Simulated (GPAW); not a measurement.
# Calculated records

Some values are withheld and marked by numbers in brackets.

```cif
data_ga2tes
_symmetry_space_group_name_H-M 'P 1'
_symmetry_Int_Tables_number 1
_cell_length_a 3.8997
_cell_length_b 3.8997
_cell_length_c 20.8196
_cell_angle_alpha 90.000
_cell_angle_beta 90.000
_cell_angle_gamma 120.000
_cell_volume 274.20
loop_
_atom_site_label
_atom_site_type_symbol
_atom_site_fract_x
_atom_site_fract_y
_atom_site_fract_z
_atom_site_occupancy
Te1 Te 0.33333 0.66667 0.38425 1
Ga2 Ga 0.00000 0.00000 0.45036 1
Ga3 Ga 0.00000 0.00000 0.56922 1
S4 S 0.33333 0.66667 0.61575 1
_calc_subject 'Ga2STe monolayer in an electric field'
_calc_method 'GPAW, PAW setups; slab in vacuum (and 2 further levels or steps)'
_calc_program 'GPAW 26.7.0'
_calc_settings_of_one_run 'mode pw, cutoff 400 eV, PBE, k mesh (9, 9), fermi-dirac smearing, smearing width 0.05 eV, nbands 200, dipole on, probe 5.8 Å, vac 8 Å'
_calc_cost '10 runs, 19 min in all on 1 thread of Arm Neoverse V1, shared host (the runs of this entry)'
_calc_notes 'Both are Kohn-Sham levels on the mesh, and semilocal gaps are too small, so the affinity tends to come out too large and the ionisation energy too small. The relaxation of atoms and cell ran in a fully periodic cell without the dipole layer, so the atoms of this polar layer felt a small spurious field. The layer’s cell and atoms come from the relaxation; spin-orbit coupling and temperature are left out.'
_calc_work_function_upper_and_lower_face_fermi_level_placed_in_the_gap_by_the_smearing '5.080 and 4.433 eV'
_calc_ionisation_energy_from_the_upper_face_highest_filled_level_on_the_mesh '5.57 eV'
_calc_electron_affinity_from_the_upper_face_lowest_empty_kohn_sham_level_on_the_mesh '4.62 eV'
_calc_dipole_along_the_normal '-0.0477 e Å'
_calc_induced_dipole_per_field '[1]'
_calc_out_of_plane_polarisability_per_area_alpha_eps_0_a '6.89 Å'
```

**Question.** What are the withheld values?

[1] induced dipole per field (Ga2STe monolayer): 0.501 e Å per V/Å. The field induces 0.501 e Å per V/Å, a polarisable thickness α/(ε0 A) of 6.89 Å beside 4.82 Å between the outermost nuclei. A perfect conductor would give the distance between its two image planes; a dielectric of thickness t gives t(1 - 1/ε).

[Logs are printed without paths, hosts, clocks, repeated set-up lines and the standing remarks that a program may print on its own settings, such as how far it seeks lower states.]

[Hosts, paths, dates, database ids (printed as entryN), source tags and the programs' standing remarks are cut or masked in the printed files.]
